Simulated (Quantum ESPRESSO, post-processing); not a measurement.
# 1T-CaF2, 1 layer, stepped through the share of short-range exact exchange, part 2 of 2

What law, if any, do the results for 1T-CaF2, 1 layer follow against the share of short-range exact exchange?

Quantum ESPRESSO 7.5; plane-wave DFT, PBE, SG15 norm-conserving pseudopotentials.

So far. Step 2 (Relaxing cell and ions of the reference):  The last row is no step: it is a fresh SCF in the final cell with a new plane-wave basis, -0 meV from the row before.

### Step 3. Ground state, 0

The self-consistent run of this member.

Level of this step: plane-wave DFT, PBE, SG15 norm-conserving pseudopotentials (Quantum ESPRESSO 7.5).

m0.scf.in

```
&control
  prefix = 'm0.scf'
  outdir = './out'
  pseudo_dir = './pseudo'
  calculation = 'scf'
  tprnfor = .true.
/
&system
  ibrav = 0
  nat = 3
  ntyp = 2
  ecutwfc = 60
  ecutrho = 240
  occupations = 'fixed'
  nbnd = 15
/
&electrons
  conv_thr = 1e-08
  mixing_beta = 0.6
  electron_maxstep = 120
/
ATOMIC_SPECIES
  F   18.9984  F_ONCV_PBE-1.2.upf
  Ca  40.0780  Ca_ONCV_PBE-1.2.upf
CELL_PARAMETERS angstrom
  3.60915387400000 0.00000000000000 0.00000000000000
  -1.80457693700000 3.12561894100000 0.00000000000000
  0.00000000000000 0.00000000000000 16.83794523000000
ATOMIC_POSITIONS crystal
  F   0.666666666700 0.333333333300 0.443257318600
  Ca  0.000000000000 0.000000000000 0.500000000000
  F   0.333333333300 0.666666666700 0.556742681400
K_POINTS automatic
  9 9 1 0 0 0
```

Command:

```sh
$ OMP_NUM_THREADS=1 mpirun -n 4 pw.x -nk 4 -in m0.scf.in > m0.scf.out
```

What it wrote:

```text
[banner, memory and clock lines left out]
Program PWSCF v.7.5 starts
[citation notice left out]

[...]
Message from routine setup:
[...]
bravais-lattice index     =            0
     lattice parameter (alat)  =       6.8203  a.u.
     unit-cell volume          =    1281.8202 (a.u.)^3
     number of atoms/cell      =            3
     number of atomic types    =            2
     number of electrons       =        24.00
     number of Kohn-Sham states=           15
     kinetic-energy cutoff     =      60.0000  Ry
     charge density cutoff     =     240.0000  Ry
     scf convergence threshold =      1.0E-08
     mixing beta               =       0.6000
     number of iterations used =            8  plain     mixing
     Exchange-correlation= PBE
                           (   1   4   3   4   0   0   0)

[...]
PseudoPot. # 1 for F  read from file:
     ./pseudo/F_ONCV_PBE-1.2.upf
     Pseudo is Norm-conserving, Zval =  7.0
     Generated using ONCVPSP code by D. R. Hamann
     Using radial grid of  602 points,  4 beta functions with:
                l(1) =   0
                l(2) =   0
                l(3) =   1
                l(4) =   1

     PseudoPot. # 2 for Ca read from file:
     ./pseudo/Ca_ONCV_PBE-1.2.upf
     Pseudo is Norm-conserving, Zval = 10.0
     Generated using ONCVPSP code by D. R. Hamann
     Using radial grid of  602 points,  6 beta functions with:
                l(1) =   0
                l(2) =   0
                l(3) =   1
                l(4) =   1
                l(5) =   2
                l(6) =   2

     atomic species   valence    mass     pseudopotential
     F                 7.00    18.99840     F ( 1.00)
     Ca               10.00    40.07800     Ca( 1.00)

     12 Sym. Ops., with inversion, found

[...]
number of k points=    12
[...]
Dense  grid:    80497 G-vectors     FFT dimensions: (  36,  36, 160)

     Initial potential from superposition of free atoms

     starting charge      23.7954, renormalised to      24.0000

     negative rho (up, down):  5.571E-04 0.000E+00
     Starting wfcs are random

     per-process dynamical memory:    56.5 Mb

     Self-consistent Calculation

     iteration #  1     ecut=    60.00 Ry     beta= 0.60
     Davidson diagonalization with overlap
     ethr =  1.00E-02,  avg # of iterations = 13.7

     Threshold (ethr) on eigenvalues was too large:
     Diagonalizing with lowered threshold

     Davidson diagonalization with overlap
     ethr =  8.53E-04,  avg # of iterations =  2.3

     negative rho (up, down):  1.255E-04 0.000E+00

     total energy              =    -169.70593727 Ry
     estimated scf accuracy    <       0.23161602 Ry

     iteration #  2     ecut=    60.00 Ry     beta= 0.60
[...]
negative rho (up, down):  4.678E-05 0.000E+00

[...]
total energy              =    -169.76909423 Ry
     estimated scf accuracy    <       0.07168743 Ry

     iteration #  3     ecut=    60.00 Ry     beta= 0.60
[...]
negative rho (up, down):  1.522E-07 0.000E+00

[...]
total energy              =    -169.78317618 Ry
     estimated scf accuracy    <       0.00229209 Ry

     iteration #  4     ecut=    60.00 Ry     beta= 0.60
[...]
total energy              =    -169.78349556 Ry
     estimated scf accuracy    <       0.00019064 Ry

     iteration #  5     ecut=    60.00 Ry     beta= 0.60
[...]
total energy              =    -169.78355914 Ry
     estimated scf accuracy    <       0.00000865 Ry

     iteration #  6     ecut=    60.00 Ry     beta= 0.60
[...]
total energy              =    -169.78356184 Ry
     estimated scf accuracy    <       0.00000034 Ry

     iteration #  7     ecut=    60.00 Ry     beta= 0.60
[...]
total energy              =    -169.78356206 Ry
     estimated scf accuracy    <       0.00000006 Ry

     iteration #  8     ecut=    60.00 Ry     beta= 0.60
[...]
End of self-consistent calculation

          k = 0.0000 0.0000 0.0000 ( 10153 PWs)   bands (ev):

   -42.2019 -25.5313 -25.4358 -23.0852 -23.0852 -22.7917  -7.5444  -7.5444
    -7.3746  -6.4217  -6.4217  -6.4192   0.8667   1.9289   2.6765

          k = 0.0000 0.1283 0.0000 ( 10089 PWs)   bands (ev):

   -42.1967 -25.5251 -25.5007 -23.0952 -23.0031 -22.8327  -7.5305  -7.4947
    -7.3588  -6.5159  -6.4579  -6.3678   1.1048   2.0599   2.8679

[...]
highest occupied, lowest unoccupied level (ev):    -6.2459    0.8667

!    total energy              =    -169.78356208 Ry
     estimated scf accuracy    <          6.0E-09 Ry

     The total energy is the sum of the following terms:
     one-electron contribution =    -720.01161470 Ry
     hartree contribution      =     363.79041102 Ry
     xc contribution           =     -28.92827313 Ry
     ewald contribution        =     215.36591474 Ry

     convergence has been achieved in   8 iterations

     Forces acting on atoms (cartesian axes, Ry/au):

     atom    1 type  1   force =     0.00000000   -0.00000000    0.00053798
     atom    2 type  2   force =     0.00000000    0.00000000    0.00000000
     atom    3 type  1   force =    -0.00000000   -0.00000000   -0.00053798

     Total force =     0.000761     Total SCF correction =     0.000056

[...]
```

Elapsed: 11 s, on 4 MPI ranks of Arm Neoverse V1, shared host; peak memory 0.4 GiB.

Read from the output:

* free energy: -2310.0230 eV
* valence top, on the run's zero: -6.246 eV
* conduction bottom, on the run's zero: 0.8667 eV
* gap by band count: 7.113 eV

### Step 4. Electrostatic potential, 0

plot_num = 11 writes the bare and Hartree potential, from which vacuum levels or, in a crystal, the mean potential are read.

m0.pot.in

```
&inputpp
  prefix = 'm0.scf'
  outdir = './out'
  filplot = 'm0.pot.dat'
  plot_num = 11
/
```

Command:

```sh
$ OMP_NUM_THREADS=1 mpirun -n 4 pp.x -in m0.pot.in > m0.pot.out
```

What it wrote:

```text
[banner, memory and clock lines left out]
Program POST-PROC v.7.5 starts

          URL

     ./out/m0.scf.save/

     IMPORTANT: XC functional enforced from input :
     Exchange-correlation= PBE
                           (   1   4   3   4   0   0   0)
     Any further DFT definition will be discarded
     Please, verify this is what you really want

     Calling punch_plot, plot_num =  11
     Writing data to file  m0.pot.dat
     Message from routine chdens:
     namelist plot not found or invalid, exiting
```

The job ended after 0.78 s (4 MPI ranks; peak memory 0.09 GiB).

Numbers from this step:

| Item | Value |
| --- | --- |
| potential in the middle of the vacuum, over the valence top | 8.828 eV |

Electrostatic potential energy of an electron; zero at the highest filled level of the SCF mesh. Potential energy, planar mean against z:

| z (Å) | potential energy, planar mean (eV) |
| --- | --- |
| 0 | 8.83 |
| 1 | 8.83 |
| 2 | 8.83 |
| 3 | 8.83 |
| 4 | 8.83 |
| 5 | 8.82 |
| 6 | 8.75 |
| 7 | 5.51 |
| 8 | -1.67 |
| 9 | -1.49 |
| 10 | 7.08 |
| 11 | 8.78 |
| 12 | 8.83 |
| 13 | 8.83 |
| 14 | 8.83 |
| 15 | 8.83 |
| 16 | 8.83 |

### Step 5. Ground state, 0.1

Level of this step: plane-wave DFT, screened hybrid with 0.1 exact exchange, SG15 norm-conserving pseudopotentials (Quantum ESPRESSO 7.5). input_dft overrides the functional of the files.

m1.scf.in, as its differences from the input of step 3:

```diff
@@ -1,3 +1,3 @@
 &control
-  prefix = 'm0.scf'
+  prefix = 'm1.scf'
   outdir = './out'
@@ -15,2 +15,8 @@
   nbnd = 15
+  input_dft = 'hse'
+  exx_fraction = 0.1
+  nqx1 = 3
+  nqx2 = 3
+  nqx3 = 1
+  ecutfock = 60
 /
```

Command:

```sh
$ OMP_NUM_THREADS=1 mpirun -n 4 pw.x -nk 4 -in m1.scf.in > m1.scf.out
```

What it wrote:

```text
[banner, memory and clock lines left out]
Program PWSCF v.7.5 starts
[...]
Message from routine setup:
[...]
number of electrons       =        24.00
     number of Kohn-Sham states=           15
     kinetic-energy cutoff     =      60.0000  Ry
     charge density cutoff     =     240.0000  Ry
[...]
number of k points=    12
[...]
Dense  grid:    80497 G-vectors     FFT dimensions: (  36,  36, 160)
[...]
negative rho (up, down):  5.571E-04 0.000E+00
     Starting wfcs are random
[...]
negative rho (up, down):  1.255E-04 0.000E+00
[...]
estimated scf accuracy    <       0.23161602 Ry
[...]
negative rho (up, down):  4.678E-05 0.000E+00
[...]
estimated scf accuracy    <       0.07168743 Ry
[...]
negative rho (up, down):  1.522E-07 0.000E+00
[...]
estimated scf accuracy    <       0.00229209 Ry
[...]
estimated scf accuracy    <       0.00019064 Ry
[...]
estimated scf accuracy    <       0.00000865 Ry
[...]
estimated scf accuracy    <       0.00000034 Ry
[...]
estimated scf accuracy    <       0.00000006 Ry
[...]
highest occupied, lowest unoccupied level (ev):    -6.2459    0.8667
!    total energy              =    -169.78356208 Ry
     estimated scf accuracy    <          6.0E-09 Ry
     convergence has been achieved in   8 iterations
[...]
estimated scf accuracy    <       0.00075058 Ry
[...]
estimated scf accuracy    <       0.00024576 Ry
[...]
estimated scf accuracy    <       0.00000515 Ry
[...]
estimated scf accuracy    <       0.00000086 Ry
[...]
highest occupied, lowest unoccupied level (ev):    -6.8636    1.0135
!    total energy              =    -169.79422198 Ry
     estimated scf accuracy    <          3.9E-09 Ry
     convergence has been achieved in   5 iterations
[...]
estimated scf accuracy    <       0.00000164 Ry
[...]
estimated scf accuracy    <       0.00000054 Ry
[...]
estimated scf accuracy    <       0.00000001 Ry
[...]
highest occupied, lowest unoccupied level (ev):    -6.8632    1.0158
!    total energy              =    -169.79426961 Ry
     estimated scf accuracy    <          1.8E-09 Ry
     convergence has been achieved in   4 iterations
[...]
highest occupied, lowest unoccupied level (ev):    -6.8629    1.0159
!    total energy              =    -169.79426979 Ry
     estimated scf accuracy    <          1.1E-09 Ry
     convergence has been achieved in   1 iterations
[...]
!!   total energy              =    -169.79426979 Ry
[...]
Total force =     0.004085     Total SCF correction =     0.000031
[...]
```

Run time: 44 s. Hardware: 4 MPI ranks; peak memory 2.8 GiB; 2.9 min of CPU time.

Numbers from this step:

```
free energy                          : -2310.1687 eV
valence top, on the run's zero       : -6.863 eV
conduction bottom, on the run's zero : 1.016 eV
gap by band count                    : 7.879 eV
```

### Step 6. Ground state, 0.3

Level of this step: plane-wave DFT, screened hybrid with 0.3 exact exchange, SG15 norm-conserving pseudopotentials (Quantum ESPRESSO 7.5). input_dft overrides the functional of the files.

m5.scf.in, as its differences from the input of step 5:

```diff
@@ -1,3 +1,3 @@
 &control
-  prefix = 'm1.scf'
+  prefix = 'm5.scf'
   outdir = './out'
@@ -16,3 +16,3 @@
   input_dft = 'hse'
-  exx_fraction = 0.1
+  exx_fraction = 0.3
   nqx1 = 3
```

Command:

```sh
$ OMP_NUM_THREADS=1 mpirun -n 4 pw.x -nk 4 -in m5.scf.in > m5.scf.out
```

What it wrote:

```text
[banner, memory and clock lines left out]
Program PWSCF v.7.5 starts
[...]
Message from routine setup:
[...]
number of electrons       =        24.00
     number of Kohn-Sham states=           15
     kinetic-energy cutoff     =      60.0000  Ry
     charge density cutoff     =     240.0000  Ry
[...]
number of k points=    12
[...]
Dense  grid:    80497 G-vectors     FFT dimensions: (  36,  36, 160)
[...]
negative rho (up, down):  5.571E-04 0.000E+00
     Starting wfcs are random
[...]
negative rho (up, down):  1.255E-04 0.000E+00
[...]
estimated scf accuracy    <       0.23161602 Ry
[...]
negative rho (up, down):  4.678E-05 0.000E+00
[...]
estimated scf accuracy    <       0.07168743 Ry
[...]
negative rho (up, down):  1.522E-07 0.000E+00
[...]
estimated scf accuracy    <       0.00229209 Ry
[...]
estimated scf accuracy    <       0.00019064 Ry
[...]
estimated scf accuracy    <       0.00000865 Ry
[...]
estimated scf accuracy    <       0.00000034 Ry
[...]
estimated scf accuracy    <       0.00000006 Ry
[...]
highest occupied, lowest unoccupied level (ev):    -6.2459    0.8667
!    total energy              =    -169.78356208 Ry
     estimated scf accuracy    <          6.0E-09 Ry
     convergence has been achieved in   8 iterations
[...]
estimated scf accuracy    <       0.00421155 Ry
[...]
estimated scf accuracy    <       0.00084738 Ry
[...]
estimated scf accuracy    <       0.00002772 Ry
[...]
estimated scf accuracy    <       0.00000133 Ry
[...]
estimated scf accuracy    <       0.00000004 Ry
[...]
highest occupied, lowest unoccupied level (ev):    -8.1346    1.2844
!    total energy              =    -169.82041571 Ry
     estimated scf accuracy    <          1.2E-09 Ry
     convergence has been achieved in   6 iterations
[...]
estimated scf accuracy    <       0.00006767 Ry
[...]
estimated scf accuracy    <       0.00001389 Ry
[...]
estimated scf accuracy    <       0.00000039 Ry
[...]
estimated scf accuracy    <       0.00000003 Ry
[...]
highest occupied, lowest unoccupied level (ev):    -8.1334    1.3011
!    total energy              =    -169.82142856 Ry
     estimated scf accuracy    <          7.6E-10 Ry
     convergence has been achieved in   5 iterations
[...]
estimated scf accuracy    <       0.00000166 Ry
[...]
estimated scf accuracy    <       0.00000034 Ry
[...]
highest occupied, lowest unoccupied level (ev):    -8.1331    1.3024
!    total energy              =    -169.82145159 Ry
     estimated scf accuracy    <          8.6E-09 Ry
     convergence has been achieved in   3 iterations
[...]
estimated scf accuracy    <       0.00000005 Ry
[...]
estimated scf accuracy    <       0.00000001 Ry
[...]
highest occupied, lowest unoccupied level (ev):    -8.1331    1.3026
!    total energy              =    -169.82145235 Ry
     estimated scf accuracy    <          2.4E-10 Ry
     convergence has been achieved in   3 iterations
[...]
highest occupied, lowest unoccupied level (ev):    -8.1332    1.3026
!    total energy              =    -169.82145238 Ry
     estimated scf accuracy    <          1.7E-09 Ry
     convergence has been achieved in   1 iterations
[...]
!!   total energy              =    -169.82145238 Ry
[...]
Total force =     0.010544     Total SCF correction =     0.000030
[...]
```

Elapsed: 62 s, on 4 MPI ranks; peak memory 2.8 GiB; 4.1 min of CPU time.

Read from the output:

```
free energy                          : -2310.5386 eV
valence top, on the run's zero       : -8.133 eV
conduction bottom, on the run's zero : 1.303 eV
gap by band count                    : 9.436 eV
```

### Step 7. Ground state, 0.4

Level of this step: plane-wave DFT, screened hybrid with 0.4 exact exchange, SG15 norm-conserving pseudopotentials (Quantum ESPRESSO 7.5). input_dft overrides the functional of the files.

m6.scf.in, as its differences from the input of step 6:

```diff
@@ -1,3 +1,3 @@
 &control
-  prefix = 'm5.scf'
+  prefix = 'm6.scf'
   outdir = './out'
@@ -16,3 +16,3 @@
   input_dft = 'hse'
-  exx_fraction = 0.3
+  exx_fraction = 0.4
   nqx1 = 3
```

Command:

```sh
$ OMP_NUM_THREADS=1 mpirun -n 4 pw.x -nk 4 -in m6.scf.in > m6.scf.out
```

What it wrote:

```text
[banner, memory and clock lines left out]
Program PWSCF v.7.5 starts
[...]
Message from routine setup:
[...]
number of electrons       =        24.00
     number of Kohn-Sham states=           15
     kinetic-energy cutoff     =      60.0000  Ry
     charge density cutoff     =     240.0000  Ry
[...]
number of k points=    12
[...]
Dense  grid:    80497 G-vectors     FFT dimensions: (  36,  36, 160)
[...]
negative rho (up, down):  5.571E-04 0.000E+00
     Starting wfcs are random
[...]
negative rho (up, down):  1.255E-04 0.000E+00
[...]
estimated scf accuracy    <       0.23161602 Ry
[...]
negative rho (up, down):  4.678E-05 0.000E+00
[...]
estimated scf accuracy    <       0.07168743 Ry
[...]
negative rho (up, down):  1.522E-07 0.000E+00
[...]
estimated scf accuracy    <       0.00229209 Ry
[...]
estimated scf accuracy    <       0.00019064 Ry
[...]
estimated scf accuracy    <       0.00000865 Ry
[...]
estimated scf accuracy    <       0.00000034 Ry
[...]
estimated scf accuracy    <       0.00000006 Ry
[...]
highest occupied, lowest unoccupied level (ev):    -6.2459    0.8667
!    total energy              =    -169.78356208 Ry
     estimated scf accuracy    <          6.0E-09 Ry
     convergence has been achieved in   8 iterations
[...]
estimated scf accuracy    <       0.00614847 Ry
[...]
estimated scf accuracy    <       0.00102329 Ry
[...]
estimated scf accuracy    <       0.00004000 Ry
[...]
estimated scf accuracy    <       0.00000131 Ry
[...]
estimated scf accuracy    <       0.00000006 Ry
[...]
highest occupied, lowest unoccupied level (ev):    -8.7849    1.4081
!    total energy              =    -169.83540534 Ry
     estimated scf accuracy    <          3.2E-09 Ry
     convergence has been achieved in   6 iterations
[...]
estimated scf accuracy    <       0.00015068 Ry
[...]
estimated scf accuracy    <       0.00002542 Ry
[...]
estimated scf accuracy    <       0.00000084 Ry
[...]
estimated scf accuracy    <       0.00000004 Ry
[...]
highest occupied, lowest unoccupied level (ev):    -8.7850    1.4353
!    total energy              =    -169.83756014 Ry
     estimated scf accuracy    <          2.2E-09 Ry
     convergence has been achieved in   5 iterations
[...]
estimated scf accuracy    <       0.00000562 Ry
[...]
estimated scf accuracy    <       0.00000095 Ry
[...]
estimated scf accuracy    <       0.00000003 Ry
[...]
highest occupied, lowest unoccupied level (ev):    -8.7849    1.4383
!    total energy              =    -169.83763203 Ry
     estimated scf accuracy    <          1.5E-09 Ry
     convergence has been achieved in   4 iterations
[...]
estimated scf accuracy    <       0.00000019 Ry
[...]
estimated scf accuracy    <       0.00000003 Ry
[...]
highest occupied, lowest unoccupied level (ev):    -8.7845    1.4386
!    total energy              =    -169.83763539 Ry
     estimated scf accuracy    <          1.1E-09 Ry
     convergence has been achieved in   3 iterations
[...]
highest occupied, lowest unoccupied level (ev):    -8.7848    1.4386
!    total energy              =    -169.83763555 Ry
     estimated scf accuracy    <          9.6E-09 Ry
     convergence has been achieved in   1 iterations
[...]
!!   total energy              =    -169.83763556 Ry
[...]
Total force =     0.013711     Total SCF correction =     0.000076
[...]
```

Run time: 64 s. Hardware: 4 MPI ranks; peak memory 2.8 GiB; 4.3 min of CPU time.

This step gave:

| Item | Value |
| --- | --- |
| free energy | -2310.7588 eV |
| valence top, on the run's zero | -8.785 eV |
| conduction bottom, on the run's zero | 1.439 eV |
| gap by band count | 10.22 eV |

### Step 8. The series side by side

The series in one table:

```csv
"the share of short-range exact exchange (0.25 is HSE06, 0 is PBE)",gap on the mesh (eV),vacuum level over the valence top (eV)
0,7.113,8.828
0.1,7.879,9.44
0.15,8.265,9.751
0.2,8.654,10.06
0.25,9.044,10.38
0.3,9.436,10.7
0.4,10.22,11.35
```

### Step 9. By hand

A line through all members has gap = 7.103 + 7.779 α eV and misses single members by up to 0.009 eV; a gap of 7.61 eV, 0.5 above the first member's, would need α = (7.61 − 7.103)/7.779 = 0.07.

### Step 10. What came out

```
gap at a share of 0.25 (HSE06)                     : 9.04 eV
gap on the mesh, at 0 and at 0.4                   : 7.11, 10.22 eV
vacuum level over the valence top, at 0 and at 0.4 : 8.83, 11.35 eV
```

The series holds 7 members; gap at a share of 0.25 (HSE06): 9.04 eV. From 0 to 0.4 the gap on the mesh rises from 7.11 to 10.22 eV. From 0 to 0.4 the vacuum level over the valence top rises from 8.83 to 11.35 eV. The valence top sinks by 6.30 eV and the gap opens by 7.78 eV per unit share, so the valence top carries 81 % of the opening. Gaps are those of the mesh; no spin-orbit coupling; the q mesh was not tested; the geometry stays that of PBE.

[Logs are printed without paths, hosts, clocks, repeated set-up lines and the standing remarks that a program may print on its own settings, such as how far it seeks lower states.]

[Hosts, paths, dates, database ids (printed as entryN), source tags and the programs' standing remarks are cut or masked in the printed files.]

[Maps of the electrostatic potential energy from the unnamed code leave out the sawtooth potential of an applied field or a dipole correction, so their vacuum need not be flat; planar profiles and work functions include it.]
